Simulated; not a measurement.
**Quasiparticle gap of Ga2S3 (alpha (ferroelectric) quintuple layer)**

Aim: the quasiparticle gap of Ga2S3 (alpha (ferroelectric) quintuple layer), starting from PBE.

Method: PBE, then G0W0 on it, plane waves, PAW.

This is a report of a sequence of runs, with most program output left out.

In doubt: masses and optical values from hybrid runs of this build are listed as unsure (in some of the runs), which bears on the screening that GW takes from such a start.

**1. Starting point**

The cell holds 5 atoms: 3 S and 2 Ga. Cell: a = 3.646 Å, b = 3.646 Å, c = 35.100 Å, α = 90.0°, β = 90.0°, γ = 120.0°. Vacuum lies along c.

The structure was relaxed with PBE. The runs that relaxed it are not among those shown. The Coulomb interaction is cut off across the vacuum.

**2. Bands along the symmetry lines**

Levels along a band path and on the mesh show where this functional puts the band edges.

This step: DFT, PBE, plane waves, PAW; PAW set soft_1.

Contents of input.yaml:

```yaml
crystal:
  lattice:
    - [3.6458057, 0.0, 0.0]
    - [-1.82290285, 3.1573603534, 0.0]
    - [0.0, 0.0, 35.1]
  atoms:
    - { symbol: S, position: [0.0, 0.0, 0.5847783428] }
    - { symbol: Ga, position: [0.3333333333, 0.6666666667, 0.5548184617] }
    - { symbol: S, position: [0.3333333333, 0.6666666667, 0.4916661319] }
    - { symbol: Ga, position: [0.6666666667, 0.3333333333, 0.4476090537] }
    - { symbol: S, position: [0.0, 0.0, 0.4152216572] }
  periodic: [true, true, false]
kpoints:
  mp_grid: { grid: [6, 6, 1] }
  band_path:
    path:
      - [0, 0, 0]
      - [0.5, 0, 0]
      - [0.3333333333333, 0.3333333333333, 0]
      - [0, 0, 0]
    npoints: 10
hamiltonian:
  xc: pbe
  pseudopotentials: { kind: paw, paw: { folder: soft_1 } }
scf:
  occupations: { method: fermi_dirac, width: 0.02 }
  n_extra_bands: 5
output:
  eigenvalues: true
  write_density: true
  write_potential: true
  elf: true
  volumetric_format: npy
```

Run with:

```console
$ dft run input.yaml --threads 4 --pin off --max-ram 17510MiB --backend cpu --events-out ev --progress --plain --runs-dir out
```

The job ended after 7 s (4 threads of Arm Neoverse V2, shared host; peak memory 0.63 GiB; 26 s of CPU time).

This step gave:

- filled bands: 22
- gap: 1.646 eV
- valence top at: k = (0.150, 0.000, 0.000)
- conduction bottom at: Γ
- least direct gap: 1.843 eV
- cell height: 35.1 Å
- thickness between outer atoms: 5.951 Å
- ionisation potential (top face): 5.426 eV
- electron affinity (top face): 3.780 eV

Over mesh and path the gap is 1.646 eV, from k = (0.150, 0.000, 0.000) to k = Γ. The least direct gap found is 1.843 eV, at k = Γ. The program's warnings for this run: xc potential rough in thin density.

The electronic bands at the labelled points (eV, zero at the top of the highest nominally filled band):

| point | band 19 | band 20 | band 21 | band 22 | band 23 | band 24 | band 25 | band 26 |
| --- | --- | --- | --- | --- | --- | --- | --- | --- |
| Γ | -0.33 | -0.33 | -0.20 | -0.20 | 1.65 | 2.91 | 4.48 | 5.00 |
| halfway | -1.57 | -1.43 | -0.80 | -0.05 | 2.48 | 3.10 | 4.11 | 5.46 |
| M | -2.20 | -2.04 | -0.78 | -0.24 | 1.84 | 2.21 | 3.40 | 5.22 |
| halfway | -2.44 | -2.25 | -1.27 | -0.40 | 2.49 | 2.94 | 4.14 | 5.39 |
| K | -2.63 | -2.34 | -1.85 | -0.34 | 2.58 | 3.29 | 4.76 | 5.75 |
| halfway | -2.39 | -1.07 | -0.86 | -0.50 | 2.91 | 3.50 | 4.44 | 4.91 |
| Γ | -0.33 | -0.33 | -0.20 | -0.20 | 1.65 | 2.91 | 4.48 | 5.00 |

Electrostatic potential energy in the ca plane at fractional y = 0.667, with atoms of Ga and S within 0.2 Å of it. With pseudopotentials it is smooth inside the atoms' cores, unlike the true potential.

Ten even steps from '0' (-31 eV) to '9' (1 eV), each cell a mean:
```
99999999999999999998777667889999888777889999
99999999999999999998776667899999888776789999
99999999999999999998777777889998887777889999
99999999999999999999888888877788765678899999
99999999999999999999998887521367566557899999
99999999999999999999999886100035699847899999
99999999999999999999999986000025799956899999
99999999999999999999999887200046599847899999
99999999999999999999988888632477555467899999
99999999999999999999888778887888766677899999
```
Columns run along c (16.0 Å, from fractional 0.20 to 0.66 of the cell; values clipped at the 3rd and 97th percentile), rows up along a (3.6 Å). Atoms in or near the plane, at fractional coordinates: Ga at (0.55, 0.33), S at (0.49, 0.33).

ELF in the ca plane at fractional y = 0.667, with atoms of Ga and S within 0.2 Å of it. It is the smooth field of the valence electrons, not physical close to the nuclei.

Ten even steps from '0' (0.00) to '9' (0.87), each cell a mean:
```
00000000000000012578887422233210124678775310
00000000000000013578997421111000025778876310
00000000000000012467886422344321124677765210
00000000000000001235554323799863223456542100
00000000000000000011221115999985222233210000
00000000000000000000000027853696200122100000
00000000000000000000000027710496200021000000
00000000000000000000000027964796210122100000
00000000000000000012222115999985222234211000
00000000000000001345665323688753223566543100
```
Columns run along c (16.0 Å, from fractional 0.20 to 0.66 of the cell), rows up along a (3.6 Å). Atoms in or near the plane, at fractional coordinates: Ga at (0.55, 0.33), S at (0.49, 0.33).

**3. One-shot GW**

G0W0 replaces the xc potential by a self-energy built once from the orbitals of the start. Levels are corrected in the window of bands that the input names, at points of the mesh.

This step: G0W0 on PBE, plane waves, PAW; PAW set soft_1.

input.yaml, the sections that differ from step 2:

```yaml
kpoints:
  mp_grid: { grid: [6, 6, 1] }
scf:
  occupations: { method: fixed }
  convergence: { dr2_threshold: 1.0e-10 }
gw:
  n_empty_bands: 480
  ecut_chi: 65.0
  qp_bands: [v2, c2]
  qp_kpoints: band_edges
  screening: { model: contour_deformation }
# crystal, hamiltonian: as in step 2
# output: removed
```

Wall time 5.7 min (4 threads); peak memory 5.1 GiB; 22 min of CPU time.

This step gave:

- bands summed: 502
- plane waves in the screening matrix: 521
- q-points in the mesh: 36
- G0W0 gap over the corrected points: 3.015 eV
- k of the valence top: 0, 0.1667, 0
- k of the conduction bottom: 0, 0, 0
- starting gap on the mesh: 1.646 eV
- Z at the valence top: 0.7435
- Z at the conduction bottom: 0.7791
- least direct G0W0 gap over the corrected points: 3.237 eV

Over 6 of 7 irreducible mesh points the G0W0 gap is 3.015 eV, from k = (0.000, 0.167, 0.000) to k = Γ. The PBE gap of this run on the mesh is 1.646 eV. The two states that bound the G0W0 gap lie that far apart at the start, so the correction of the gap is 3.015 − 1.646 = +1.369 eV.

Labels follow the order of the start: v1 is the top filled band, c1 the lowest empty one; levels that stay degenerate share a row, the window can cut a multiplet, doubted levels are not marked in this list, bands outside the window were not corrected, and the list may be a part of the corrected levels. Levels before and after the correction, in eV, zero at the valence-band top of each column:

|  | conduction bottom | valence top |
| --- | --- | --- |
| Kohn-Sham | 1.65 | 0.00 |
| G0W0 | 3.02 | 0.00 |

|  | level | occupation | energy (eV) |
| --- | --- | --- | --- |
| Kohn-Sham | Γ v2-v1 | 2 | -0.197 |
| Kohn-Sham | Γ c1 | 0 | 1.646 |
| Kohn-Sham | Γ c2 | 0 | 2.914 |
| Kohn-Sham | (0 0.167 0) v2 | 2 | -0.706 |
| Kohn-Sham | (0 0.167 0) v1 | 2 | 0.000 |
| Kohn-Sham | (0 0.167 0) c1 | 0 | 2.551 |
| Kohn-Sham | (0 0.167 0) c2 | 0 | 3.395 |
| G0W0 | Γ v2-v1 | 2 | -0.222 |
| G0W0 | Γ c1 | 0 | 3.015 |
| G0W0 | Γ c2 | 0 | 4.316 |
| G0W0 | (0 0.167 0) v2 | 2 | -0.789 |
| G0W0 | (0 0.167 0) v1 | 2 | 0.000 |
| G0W0 | (0 0.167 0) c1 | 0 | 4.016 |
| G0W0 | (0 0.167 0) c2 | 0 | 4.798 |

The parts of the quasiparticle energy for the two states that bound the G0W0 gap, in eV on the run's own scale (QP = start + Σx + Σc − Vxc, with Σc at the quasiparticle energy):

```csv
edge,k,band,start,Σx,Σc,Vxc,Z,QP
valence top,"(0.000, 0.167, 0.000)",22,−6.120,−18.681,2.083,−16.061,0.744,−6.658
conduction bottom,Γ,23,−4.475,−10.227,−3.261,−14.320,0.779,−3.643
```

**4. Spin-orbit coupling in PBE**

This run has two-component orbitals with spin-orbit coupling.

This step: DFT, PBE with spin-orbit coupling, plane waves, PAW; PAW set soft_1.

Contents of input.yaml:

```yaml
crystal:
  lattice:
    - [3.6458057, 0.0, 0.0]
    - [-1.82290285, 3.1573603534, 0.0]
    - [0.0, 0.0, 35.1]
  atoms:
    - { symbol: S, position: [0.0, 0.0, 0.5847783428] }
    - { symbol: Ga, position: [0.3333333333, 0.6666666667, 0.5548184617] }
    - { symbol: S, position: [0.3333333333, 0.6666666667, 0.4916661319] }
    - { symbol: Ga, position: [0.6666666667, 0.3333333333, 0.4476090537] }
    - { symbol: S, position: [0.0, 0.0, 0.4152216572] }
  periodic: [true, true, false]
kpoints:
  mp_grid: { grid: [9, 9, 1] }
  band_path:
    path:
      - [0, 0, 0]
      - [0.5, 0, 0]
      - [0.3333333333333, 0.3333333333333, 0]
      - [0, 0, 0]
    npoints: 10
hamiltonian:
  xc: pbe
  pseudopotentials: { kind: paw_fr, paw: { folder: soft_1 } }
scf:
  occupations: { method: fixed }
  n_extra_bands: 10
magnetization:
  noncollinear: true
  spin_orbit: true
output:
  eigenvalues: true
```

Elapsed: 62 s, on 4 threads; peak memory 1.9 GiB; 4 min of CPU time.

This step gave:

```
filled bands                    : 44
gap                             : 1.646 eV
valence top at                  : k = (0.150, 0.000, 0.000)
conduction bottom at            : Γ
least direct gap                : 1.815 eV
cell height                     : 35.1 Å
thickness between outer atoms   : 5.951 Å
ionisation potential (top face) : 5.428 eV
electron affinity (top face)    : 3.782 eV
```

Over mesh and path the gap is 1.646 eV, from k = (0.150, 0.000, 0.000) to k = Γ. The least direct gap found is 1.815 eV, at k = Γ. On the 9×9×1 mesh alone the same run gives 1.664 eV, so that mesh misses an edge of PBE+SOC: 1.664 − 1.646 = +0.018 eV. PBE+SOC against PBE: 1.646 − 1.646 = +0.000 eV. The runs also differ in mesh (6×6×1 and 9×9×1), so how much of this comes from spin-orbit coupling alone is not known.

**5. The runs together**

Each gap is the least one over the points named; times are wall times on shared hosts, not benchmarks. A G0W0 time includes the run's own self-consistent start. Rows marked * are further runs, not shown as steps, whose inputs differ from the G0W0 step on the same start in the columns given; solver thresholds can differ too.

```csv
level,mesh,"files, cutoff","bands summed, screening",points,gap (eV),valence top,conduction bottom,least direct gap (eV),time
PBE,6×6×1,"soft_1 PAW, 420 eV",-,mesh and path,1.646,"(0.150, 0.000, 0.000)",Γ,1.843,7 s
PBE+SOC,9×9×1,"soft_1 PAW, 420 eV",-,mesh and path,1.646,"(0.150, 0.000, 0.000)",Γ,1.815,62 s
G0W0@PBE*,6×6×1,"soft_1 PAW, 420 eV","101, 19.5 eV",6 of 7 irreducible mesh points,3.043,"(0.000, 0.167, 0.000)",Γ,3.275,27 s
G0W0@PBE*,6×6×1,"soft_1 PAW, 420 eV","245, 39 eV",6 of 7 irreducible mesh points,2.977,"(0.000, 0.167, 0.000)",Γ,3.207,79 s
G0W0@PBE,6×6×1,"soft_1 PAW, 420 eV","502, 65 eV",6 of 7 irreducible mesh points,3.015,"(0.000, 0.167, 0.000)",Γ,3.237,5.7 min
G0W0@PBE*,6×6×1,"soft_1 PAW, 420 eV","905, 97.5 eV",6 of 7 irreducible mesh points,3.030,"(0.000, 0.167, 0.000)",Γ,3.242,21 min
G0W0@PBE*,9×9×1,"soft_1 PAW, 420 eV","245, 39 eV",all 12 irreducible mesh points,3.025,"(0.000, 0.111, 0.000)",Γ,3.240,4.2 min
G0W0@PBE*,3×3×1,"soft_1 PAW, 420 eV","245, 39 eV",all 3 irreducible mesh points,2.785,"(0.000, 0.333, 0.000)",Γ,2.860,23 s
```

**6. Results**

```
PBE gap over mesh and path                        : 1.646 eV, from k = (0.150, 0.000, 0.000) to k = Γ
G0W0@PBE gap over 6 of 7 irreducible mesh points  : 3.015 eV, from k = (0.000, 0.167, 0.000) to k = Γ
PBE+SOC gap over mesh and path                    : 1.646 eV
estimated limit in bands and cutoff, on this mesh : 3.049 eV
GW settings                                       : 6×6×1 mesh, 480 empty bands, screening to 65 eV, PAW set soft_1 files
known limits                                      : finite bands, screening cutoff and k mesh; no spin-orbit coupling in G0W0; d shells not analysed; screening cutoff under 40 eV in some runs; crude mesh
```

In words: Over 6 of 7 irreducible mesh points the G0W0 gap is 3.015 eV, from k = (0.000, 0.167, 0.000) to k = Γ. The PBE gap of this run on the mesh is 1.646 eV. The two states that bound the G0W0 gap lie that far apart at the start, so the correction of the gap is 3.015 − 1.646 = +1.369 eV. The valence state moves by −6.658 − (−6.120) = −0.538 eV and the conduction state by −3.643 − (−4.475) = +0.832 eV, on the run's own scale; with 101 bands the edge states move by −0.098 and +1.300 eV, so the split between the edges depends on the bands and cutoff. Over mesh and path, PBE puts the valence top at k = (0.150, 0.000, 0.000), which is no corrected point. The start's gap on the mesh of the G0W0 run, 1.646 eV, is no wider than the 1.646 eV found there, so it is not shown that this mesh misses an edge. Levels at other points were not corrected, so a lower G0W0 gap elsewhere in the zone is not ruled out. From 101 bands and 19.5 eV to 905 bands and 97.5 eV the gap moves by 3.030 − 3.043 = −0.013 eV (rung by rung 3.043, 2.977, 3.015, 3.030 eV); bands and screening cutoff rise together, so their parts are not told apart. A line in one over the bands through the two highest rungs gives 3.030 + (3.030 − 3.015) × 502 / (905 − 502) = 3.049 eV, and through the pair below 3.015 + (3.015 − 2.977) × 245 / (502 − 245) = 3.051 eV. The two agree within 0.03 eV and the same two states bound the gap in each rung, so 3.049 eV is taken as an estimate of the limit on this mesh. With the 9×9×1 mesh in place of the 6×6×1 mesh and all else as in the G0W0@PBE row with 245 bands, the gap differs by 3.025 − 2.977 = +0.048 eV, and that of the start by 1.665 − 1.646 = +0.019 eV; an edge lies at another k point, so this need not be the shift of one pair of states. With the 3×3×1 mesh in place of the 6×6×1 mesh and all else as in the G0W0@PBE row with 245 bands, the gap differs by 2.785 − 2.977 = −0.192 eV, and that of the start by 1.780 − 1.646 = +0.134 eV; an edge lies at another k point, so this need not be the shift of one pair of states. G0W0 on other starts in this series, not shown as steps and not all at these settings: 3.468 eV on HSE06 (6×6×1, soft_1 PAW, 245 bands, 39 eV). PBE+SOC against PBE: 1.646 − 1.646 = +0.000 eV. The runs also differ in mesh (6×6×1 and 9×9×1), so how much of this comes from spin-orbit coupling alone is not known. What spin-orbit coupling does to the G0W0 levels was not computed, so no sum with the G0W0 gap is formed. The G0W0 runs are scalar-relativistic. One-shot GW is known to converge slowly in bands for compounds with shallow d shells. The cell holds Ga; the filling of the d shell and its place against the gap were not analysed here. G0W0 is shown with one set of atomic data (soft_1 PAW), so the error from the files is not known here. A screening cutoff under 40 eV is crude: G0W0@PBE with 101 bands at 19.5 eV and G0W0@PBE with 245 bands at 39 eV. The 3×3×1 mesh is crude for this cell: the images of its supercell lie only 11 Å apart.

[Paths, hosts, dates, memory and timing lines, banners, echoed tables and standing remarks are left out of the program output.]

[Logs are printed without paths, hosts, clocks, repeated set-up lines and the standing remarks that a program may print on its own settings, such as how far it seeks lower states.]

[Runs of the session that timed out or met a known fault of the program may be left out.]

[Cells called generated may have been cut or substituted from an entry of the Crystallography Open Database or the Materials Project.]

[Hosts, paths, dates, database ids (printed as entryN), source tags and the programs' standing remarks are cut or masked in the printed files.]
